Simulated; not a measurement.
# 1T-MgF2 monolayer in a perpendicular field

What dipole does a perpendicular field induce in the 1T-MgF2 monolayer, and does the gap follow? A positive field points along +c.

Program: an electronic-structure code. Level of theory: plane-wave DFT, PBE-D3(BJ), built-in PAW (set soft_1); PAW set soft_1. Results are calculated unless marked as measured.

## Step 1: The structure

The cell holds 3 atoms: 2 F and 1 Mg. Cell: a = 3.100 Å, b = 3.100 Å, c = 34.589 Å, α = 90.0°, β = 90.0°, γ = 120.0°. Vacuum lies along c.

## Step 2: Relaxing the slab

The starting cell is a guess, so the in-plane lattice and the atoms are relaxed first, with the slab cut off from its images along the normal.

input.yaml reads:

```yaml
crystal:
  lattice:
    - [3.1, 0.0, 0.0]
    - [-1.55, 2.6846787517, 0.0]
    - [0.0, 0.0, 34.5888543835]
  atoms:
    - { symbol: F, position: [0.6666666667, 0.3333333333, 0.4741411733] }
    - { symbol: Mg, position: [0.0, 0.0, 0.5] }
    - { symbol: F, position: [0.3333333333, 0.6666666667, 0.5258588267] }
  periodic: [true, true, false]
kpoints:
  mp_grid: { grid: [12, 12, 1] }
hamiltonian:
  xc: pbe
  dispersion: d3bj
  pseudopotentials: { kind: paw, paw: { folder: soft_1 } }
scf:
  occupations: { method: fermi_dirac, width: 0.05 }
  convergence: { dr2_threshold: 1.0e-09 }
relax:
  f_tol: 0.004
  max_steps: 90
  cell: {}
output:
  write_potential: true
  write_density: true
  volumetric_format: npy
```

The run is started by

```
> dft run input.yaml --threads 2 --pin off --max-ram 3072MiB --backend cpu --events-out ev --progress --plain --runs-dir out
```

Numbers of over 12 decimals in the logs are rounded to 6 here.

The log of the run:

```text
Warning: relax.cell: scf.convergence.dr2_threshold = 1e-9 eV is looser than the 2.15862920333e-10 eV advised for a relaxation that steers and ends on the stress (1e-10 eV for each atom of the cell: 3, times the square of relax.cell.stress_2d_tol = 0.05 N/m over 11.8 Å (the atoms' height at the walk's start and 5 Å past either face), 4.241e-2 GPa, over a crystal's default 0.05). What an SCF threshold leaves in a stress goes as its square root, and in the free energy as the threshold itself, and one threshold admits the most on a small cell: [figures from the program's tests cut] Set scf.convergence.dr2_threshold to 2.15862920333e-10 eV or tighter. [rest of the remark cut]
Engine: dft, aarch64-unknown-linux-gnu
Pseudopotentials: kind: paw
Pseudopotential: F, paw, valence charge 7, recommended cutoff 420 eV (normal), soft_1/F.paw
Pseudopotential: Mg, paw, valence charge 10, recommended cutoff 420 eV (normal), soft_1/Mg.paw
Functional definition: PBE
  parameter kappa = 0.804
  parameter beta = 0.066725
  exchange = pbe_x(kappa = kappa, mu = beta*pi^2/3)
  correlation = pbe_c(beta = beta)
Crystal: 3 atoms, lattice volume = 287.866 Å³
Basis set: ecut = 420 eV, 5587 PW (Γ), exchange–correlation on 48×48×480 points (8 copies of the dense FFT grid, shifted against one another)
Bands: 16, of which v1, the nominal top of the filled ones, is band 12 counted from 1 (11 counted from 0)
Symmetry: 12 space group operations
Space group: P-3m1 (ITA 164), of the structure as read, at distance tolerance 6.6e-5 Å
k-points: 19 of 144
Non-local potential: F, projectors of the file, l = 0: 2, l = 1: 2, l = 2: 1
Non-local potential: Mg, projectors of the file, l = 0: 3, l = 1: 2, l = 2: 1
PAW form: soft (Blöchl's): semilocal exchange-correlation on the pseudo side does not see the compensation charge
PAW one-centre angular grid: F, 110 points (default); XC on 64 Gauss nodes
PAW one-centre angular grid: Mg, 110 points (default); XC on 64 Gauss nodes
Initial density: superposition of atomic densities (neutral atoms: chi_scale 0, normalization atom)
Initial wavefunctions: pseudopotential atomic-orbital guess
Functional: x = pbe(κ = 0.804, μ = 0.219515), c = pbe(β = 0.066725)
SCF iter   1: F=—  HF=-3546.854087 eV  |F-HF|=—  |Δ(HF+E_count)|=         —  Δρ=4.27e-2  dr2=4.62e0  ethr=3.10e-3  ⟨swp⟩=9.6  Hψ=2279  notcnv=0
preconditioner: auto → Resta (q_TF=auto, 1.803 Å⁻¹)  ε∞=1.2  [insulator: Δε(μ)=9.570 eV  Ē_g=20.030 eV  σ=0.050 eV  W_gap=1.00  n_scr=18 (ndim 8)  ℏωp=8.8 eV  f_vac=0.845  D(μ)=0.00/eV (n_scr^D=0)  ε∞_Penn≈1.2  vacuum switching on, ρ_ref=2.9e-2 e/Å³]
SCF iter   2: F=—  HF=-3545.571797 eV  |F-HF|=—  |Δ(HF+E_count)|=    1.28e0  Δρ=2.22e-2  dr2=4.92e-1  ethr=3.10e-3  ⟨swp⟩=3.7  Hψ=883  notcnv=0
SCF iter   3: F=—  HF=-3545.451515 eV  |F-HF|=—  |Δ(HF+E_count)|=   1.20e-1  Δρ=5.97e-3  dr2=6.46e-2  ethr=2.05e-3  ⟨swp⟩=2.7  Hψ=568  notcnv=0
SCF iter   4: F=—  HF=-3545.456217 eV  |F-HF|=—  |Δ(HF+E_count)|=   4.70e-3  Δρ=8.41e-4  dr2=8.64e-4  ethr=2.69e-4  ⟨swp⟩=4.4  Hψ=671  notcnv=0
SCF iter   5: F=—  HF=-3545.456468 eV  |F-HF|=—  |Δ(HF+E_count)|=   2.51e-4  Δρ=1.08e-4  dr2=2.81e-5  ethr=3.60e-6  ⟨swp⟩=3.2  Hψ=673  notcnv=0
SCF iter   6: F=—  HF=-3545.456484 eV  |F-HF|=—  |Δ(HF+E_count)|=   1.61e-5  Δρ=2.99e-5  dr2=1.48e-6  ethr=1.17e-7  ⟨swp⟩=2.7  Hψ=537  notcnv=0
SCF iter   7: F=—  HF=-3545.456510 eV  |F-HF|=—  |Δ(HF+E_count)|=   2.63e-5  Δρ=7.72e-6  dr2=1.50e-7  ethr=6.16e-9  ⟨swp⟩=3.2  Hψ=612  notcnv=0
SCF iter   8: F=-3545.456510 eV  HF=-3545.456510 eV  |F-HF|=2.89e-10  |Δ(HF+E_count)|=   3.72e-8  Δρ=4.82e-7  dr2=7.77e-10  ethr=4.17e-12  ⟨swp⟩=10.6  Hψ=2540  notcnv=0
SCF 1 converged in 8 iterations: F = -3545.456510 eV  dr2 = 7.77e-10
  greatest PAW one-centre occupation: 1.000 electrons in one spin orbital (limit 2), on the Mg atom at site 1 (counted from 0), in its partial waves of l = 0
relax step   1: F+E_penalty+E_count = -3545.45651033 eV  Δ(F+E_penalty+E_count) = +0.000e0 eV  max|allowed force component| = 5.333e-1 eV/Å  Δτ_max = 0.0000 Å  P = +1.132 N/m  Ω = 287.866 Å³  fix = [c, alpha, beta]  reactions: c +0.000 N/m  (8 SCF iters, accepted)
Crystal: 3 atoms, lattice volume = 285.558 Å³
Basis set: ecut = 420 eV, 5551 PW (Γ), exchange–correlation on 48×48×480 points (8 copies of the dense FFT grid, shifted against one another)
Initial density: handed on by an earlier stage of this run
Initial wavefunctions: those handed on with the density
iter 1 solved again at ethr=3.57e-5 eV; its pass at ethr=3.10e-3 eV (dr2=8.57e-3 eV) is discarded
SCF iter   1: F=—  HF=-3545.483257 eV  |F-HF|=—  |Δ(HF+E_count)|=         —  Δρ=1.51e-3  dr2=8.72e-3  ethr=3.57e-5  ⟨swp⟩=2.5  Hψ=2045  notcnv=0
preconditioner: auto → Resta (q_TF=auto, 1.806 Å⁻¹)  ε∞=1.3  [insulator: Δε(μ)=7.511 eV  Ē_g=17.566 eV  σ=0.050 eV  W_gap=1.00  n_scr=18 (ndim 8)  ℏωp=8.8 eV  f_vac=0.860  D(μ)=0.00/eV (n_scr^D=0)  ε∞_Penn≈1.3  vacuum switching on, ρ_ref=2.2e-2 e/Å³]
SCF iter   2: F=—  HF=-3545.479552 eV  |F-HF|=—  |Δ(HF+E_count)|=   3.71e-3  Δρ=4.69e-4  dr2=6.71e-4  ethr=3.57e-5  ⟨swp⟩=2.3  Hψ=484  notcnv=0
SCF iter   3: F=—  HF=-3545.479308 eV  |F-HF|=—  |Δ(HF+E_count)|=   2.44e-4  Δρ=1.62e-4  dr2=2.64e-5  ethr=2.80e-6  ⟨swp⟩=2.8  Hψ=510  notcnv=0
SCF iter   4: F=—  HF=-3545.479316 eV  |F-HF|=—  |Δ(HF+E_count)|=   7.63e-6  Δρ=5.94e-5  dr2=3.77e-6  ethr=1.10e-7  ⟨swp⟩=2.6  Hψ=544  notcnv=0
SCF iter   5: F=—  HF=-3545.479316 eV  |F-HF|=—  |Δ(HF+E_count)|=   9.09e-8  Δρ=1.98e-5  dr2=3.77e-7  ethr=1.57e-8  ⟨swp⟩=2.5  Hψ=499  notcnv=0
SCF iter   6: F=—  HF=-3545.479342 eV  |F-HF|=—  |Δ(HF+E_count)|=   2.66e-5  Δρ=3.35e-6  dr2=8.81e-9  ethr=1.57e-9  ⟨swp⟩=2.6  Hψ=523  notcnv=0
SCF iter   7: F=-3545.479342 eV  HF=-3545.479342 eV  |F-HF|=2.39e-10  |Δ(HF+E_count)|=   2.44e-8  Δρ=6.63e-7  dr2=6.58e-10  ethr=4.17e-12  ⟨swp⟩=10.7  Hψ=2131  notcnv=0
SCF 2 converged in 7 iterations: F = -3545.479342 eV  dr2 = 6.58e-10
relax step   2: F+E_penalty+E_count = -3545.47934227 eV  Δ(F+E_penalty+E_count) = -2.283e-2 eV  max|allowed force component| = 2.089e-1 eV/Å  Δτ_max = 0.0351 Å  P = +0.709 N/m  Ω = 285.558 Å³  energy of the carried Pulay correction = +6.200e-4 eV  fix = [c, alpha, beta]  reactions: c +0.000 N/m  (7 SCF iters, accepted)
Crystal: 3 atoms, lattice volume = 285.542 Å³
iter 1 solved again at ethr=1.13e-5 eV; its pass at ethr=3.10e-3 eV (dr2=2.72e-3 eV) is discarded
SCF iter   1: F=—  HF=-3545.484661 eV  |F-HF|=—  |Δ(HF+E_count)|=         —  Δρ=8.63e-4  dr2=2.71e-3  ethr=1.13e-5  ⟨swp⟩=2.6  Hψ=1843  notcnv=0
preconditioner: auto → Resta (q_TF=auto, 1.806 Å⁻¹)  ε∞=1.2  [insulator: Δε(μ)=7.511 eV  Ē_g=17.621 eV  σ=0.050 eV  W_gap=1.00  n_scr=18 (ndim 8)  ℏωp=8.8 eV  f_vac=0.860  D(μ)=0.00/eV (n_scr^D=0)  ε∞_Penn≈1.2  vacuum switching on, ρ_ref=2.3e-2 e/Å³]
SCF iter   2: F=—  HF=-3545.483489 eV  |F-HF|=—  |Δ(HF+E_count)|=   1.17e-3  Δρ=2.49e-4  dr2=1.96e-4  ethr=1.13e-5  ⟨swp⟩=2.2  Hψ=471  notcnv=0
SCF iter   3: F=—  HF=-3545.483416 eV  |F-HF|=—  |Δ(HF+E_count)|=   7.27e-5  Δρ=1.29e-4  dr2=2.12e-5  ethr=8.17e-7  ⟨swp⟩=2.9  Hψ=508  notcnv=0
SCF iter   4: F=—  HF=-3545.483425 eV  |F-HF|=—  |Δ(HF+E_count)|=   9.17e-6  Δρ=3.75e-5  dr2=8.65e-7  ethr=8.84e-8  ⟨swp⟩=2.2  Hψ=466  notcnv=0
SCF iter   5: F=—  HF=-3545.483449 eV  |F-HF|=—  |Δ(HF+E_count)|=   2.43e-5  Δρ=3.62e-6  dr2=1.78e-8  ethr=3.60e-9  ⟨swp⟩=2.9  Hψ=604  notcnv=0
SCF iter   6: F=-3545.483449 eV  HF=-3545.483449 eV  |F-HF|=9.11e-10  |Δ(HF+E_count)|=   1.88e-8  Δρ=5.65e-7  dr2=4.89e-10  ethr=4.17e-12  ⟨swp⟩=11.7  Hψ=2250  notcnv=0
SCF 3 converged in 6 iterations: F = -3545.483449 eV  dr2 = 4.89e-10
relax step   3: F+E_penalty+E_count = -3545.48344930 eV  Δ(F+E_penalty+E_count) = -4.107e-3 eV  max|allowed force component| = 1.956e-2 eV/Å  Δτ_max = 0.0181 Å  P = +0.281 N/m  Ω = 285.542 Å³  energy of the carried Pulay correction = +6.243e-4 eV  fix = [c, alpha, beta]  reactions: c +0.000 N/m  (6 SCF iters, accepted)
[...]
relax step   4: F+E_penalty+E_count = -3545.48348464 eV  Δ(F+E_penalty+E_count) = -3.534e-5 eV  max|allowed force component| = 1.599e-3 eV/Å  Δτ_max = 0.0003 Å  P = +0.056 N/m  Ω = 286.705 Å³  energy of the carried Pulay correction = +3.113e-4 eV  fix = [c, alpha, beta]  reactions: c +0.000 N/m  (6 SCF iters, accepted)
[...]
relax step   5: F+E_penalty+E_count = -3545.48341238 eV  Δ(F+E_penalty+E_count) = +7.226e-5 eV  max|allowed force component| = 7.580e-5 eV/Å  Δτ_max = 0.0008 Å  P = +0.006 N/m  Ω = 287.051 Å³  energy of the carried Pulay correction = +2.183e-4 eV  fix = [c, alpha, beta]  reactions: c +0.000 N/m  (5 SCF iters, accepted)
Initial wavefunctions: pseudopotential atomic-orbital guess (no wavefunctions were taken with the density)
iter 1 solved again at ethr=6.68e-8 eV; its pass at ethr=3.10e-3 eV (dr2=1.60e-5 eV) is discarded
SCF iter   1: F=—  HF=-3545.483148 eV  |F-HF|=—  |Δ(HF+E_count)|=         —  Δρ=8.71e-6  dr2=3.00e-8  ethr=6.68e-8  ⟨swp⟩=6.7  Hψ=3615  notcnv=0
SCF iter   2: F=—  HF=-3545.483186 eV  |F-HF|=—  |Δ(HF+E_count)|=   3.80e-5  Δρ=3.88e-6  dr2=7.30e-9  ethr=1.25e-10  ⟨swp⟩=3.4  Hψ=704  notcnv=0
SCF iter   3: F=—  HF=-3545.483186 eV  |F-HF|=—  |Δ(HF+E_count)|=   7.83e-9  Δρ=1.34e-6  dr2=1.13e-9  ethr=3.04e-11  ⟨swp⟩=2.7  Hψ=525  notcnv=0
SCF iter   4: F=-3545.483186 eV  HF=-3545.483186 eV  |F-HF|=1.04e-10  |Δ(HF+E_count)|=  4.33e-10  Δρ=2.43e-7  dr2=7.67e-11  ethr=4.17e-12  ⟨swp⟩=16.4  Hψ=2462  notcnv=0
SCF 6 converged in 4 iterations: F = -3545.483186 eV  dr2 = 7.67e-11
relax step   6: F+E_penalty+E_count = -3545.48318577 eV  Δ(F+E_penalty+E_count) = +2.266e-4 eV  max|allowed force component| = 1.110e-4 eV/Å  Δτ_max = 0.0000 Å  P = +0.001 N/m  Ω = 287.051 Å³  fix = [c, alpha, beta]  reactions: c +0.000 N/m  stress off target by 7.61e-4 N/m on what of the cell is left free  SCF on the basis re-selected at this cell (its energy is not comparable with the rows above)  (4 SCF iters)
basis re-selected at this cell: Δ(F+E_penalty+E_count) = +2.266e-4 eV, ΔP = -0.005 N/m vs the last step (what re-selecting the basis moved, of the pressure what is left beyond the Pulay correction that the steps carried, after the strain that the cell walked since its last selection, with what the two solves' SCF thresholds leave and, on support functions, any second-order correction that the steps lacked; it is no m [...]
WARN: The output density's exchange-correlation potential varies sharply where the density is thin. Do not read a vacuum level from v_tot or v_xc, or from such a field of the output density. On a cell that repeats whose density bears no net charge and no dipole along the vacuum's axis use v_es (v_loc + v_h of the components); under efield.dipole_correction with no amplitude use v_es + v_field, which holds any externa [...]
SCF converged after 4 iterations
Free energy (F): -3545.483186 eV
Harris-Foulkes:  -3545.483186 eV  (|F-HF|=1.04e-10)
Internal energy: -3545.483186 eV  (E = F + TS)
E sigma→0 (E₀):  -3545.483186 eV
Fermi energy:    -5.938424 eV
--- Per-component energies (eV) ---
  E_band       = -694.230392
  E_kinetic    = 469.223162
  E_local      = -51007.469228  (includes V_loc(G=0)·N_el)
  E_nonlocal   = 368.878679
  E_hartree    = 24949.370197
  E_xc         = -182.173281
  E_vxc        = -233.819340  (∫ρ·V_xc dr)
  E_paw        = -711.390177  (= ΣΔE_a)
  E_vpaw       = -189.785670  (= ΣTr[D̂ρ^β])
  E_aug_tail   = 0.001403  (compensation charges beyond the density's cutoff)
  E_ewald      = 22568.316699
  E_disp       = -0.240640  (pairwise vdW)
  E_smearing   = -0.000000  (= −TS)
  E_closure    = 0.000000  (closes the sum)
  Σ components = -3545.483186   (vs F -3545.483186, Δ=0.00e0)
--- Forces (eV/Å), atoms counted from 1 ---
  atom   1  F      0.00000000    -0.00000000     0.00011104
  atom   2  Mg    -0.00000000     0.00000000     0.00000000
  atom   3  F      0.00000000     0.00000000    -0.00011104
  max |Σ_I F_I| component: 1.16e-18 eV/Å
--- 2D stress c σ (N/m, compression-positive) ---
        0.000761      -0.000000      -0.000000
        0.000000       0.000761      -0.000000
       -0.000000      -0.000000       0.000000
  P = ½ c Tr σ = 0.0008 N/m
--- Band table (eV; the first three rows and the last of 19) ---
  k-point 0: bands = [... 8 lower, -10.7978, -10.1629, -10.1629, -10.0197, -2.2828, -0.7557 (-0.7557°), 0.0598, 0.1836]
  k-point 1: bands = [... 8 lower, -10.8227, -10.2679, -10.1757, -9.9389, -2.0489, -0.6148 (-0.6148°), 0.2074, 0.3294]
  k-point 2: bands = [... 8 lower, -10.8892, -10.4856, -10.2115, -9.8271, -1.4107 (-1.4107°), -0.1974 (-0.1974°), 0.6487, 0.7658]
  k-point 18: bands = [... 8 lower, -11.9340, -10.8290, -10.0457, -10.0457, 3.8548, 4.3797, 4.3797, 4.6908]
  ° read free of the cell's end (the report's vacuum.weakly_bound_levels)
--- Relaxed structure (5 steps of the walk, 5 accepted, 1 SCFs on fresh bases) ---
  F+E_penalty+E_count = -3545.48318577 eV   max|allowed force component| = 1.110e-4 eV/Å   (the final SCF, on the basis selected at the relaxed cell)
  cell:  # Å, volume = 287.0511 Å³
    - [3.095610, 0, 0]
    - [-1.547805, 2.680877, 0]
    - [0, 0, 34.5888543835]
  atoms:
    - { symbol: F, position: [0.666667, 0.333333, 0.472635] }
    - { symbol: Mg, position: [0, 0, 0.500000] }
    - { symbol: F, position: [0.333333, 0.666667, 0.527365] }
```

Run time: 15 s. Hardware: 2 threads of Arm Neoverse V1, shared host; peak memory 0.5 GiB.

Relaxation path:

```csv
step,energy less that of the first step (eV),largest force component (eV/Å),volume (Å³)
1,0.0000,0.5333,287.87
2,-0.0228,0.2089,285.56
3,-0.0269,0.0196,285.54
4,-0.0270,0.0016,286.70
5,-0.0269,0.0001,287.05
6*,-0.0267,0.0001,287.05
```

Relaxation steps marked * repeat the geometry before them on a plane-wave basis chosen anew for their cell, so energy and pressure can jump there.

Forces are held to the 12 operations that the run works with; a distortion that breaks them can't arise in this run.

```csv
cell as run,before,after,change
a (Å),3.100,3.096,-0.1 %
b (Å),3.100,3.096,-0.1 %
```

The atoms that moved most (Å, along periodic axes as changes of fractional coordinates times the final cell, across vacuum about the mean position):

```csv
atom,dx,dy,dz,length
F1,0.000,0.000,-0.052,0.052
F3,0.000,0.000,0.052,0.052
```

Final coordinates:

```xyz
3
Lattice="3.0956 0.0000 0.0000 -1.5478 2.6809 0.0000 0.0000 0.0000 34.5889" Properties=species:S:1:pos:R:3
F     1.5478    0.8936   16.3479
Mg    0.0000    0.0000   17.2944
F     0.0000    1.7873   18.2409
```

Numbers from this step:

```yaml
gap_on_the_k_mesh: 7.499 eV
```

The lattice constant a goes from 3.100 to 3.096 Å.

(Continued in part 2 of 2.)

[Logs are printed without paths, hosts, clocks, repeated set-up lines and the standing remarks that a program may print on its own settings, such as how far it seeks lower states.]

[Hosts, paths, dates, database ids (printed as entryN), source tags and the programs' standing remarks are cut or masked in the printed files.]

[Maps of the electrostatic potential energy from the program leave out the sawtooth potential of an applied field or a dipole correction, so their vacuum need not be flat; planar profiles and work functions include it.]
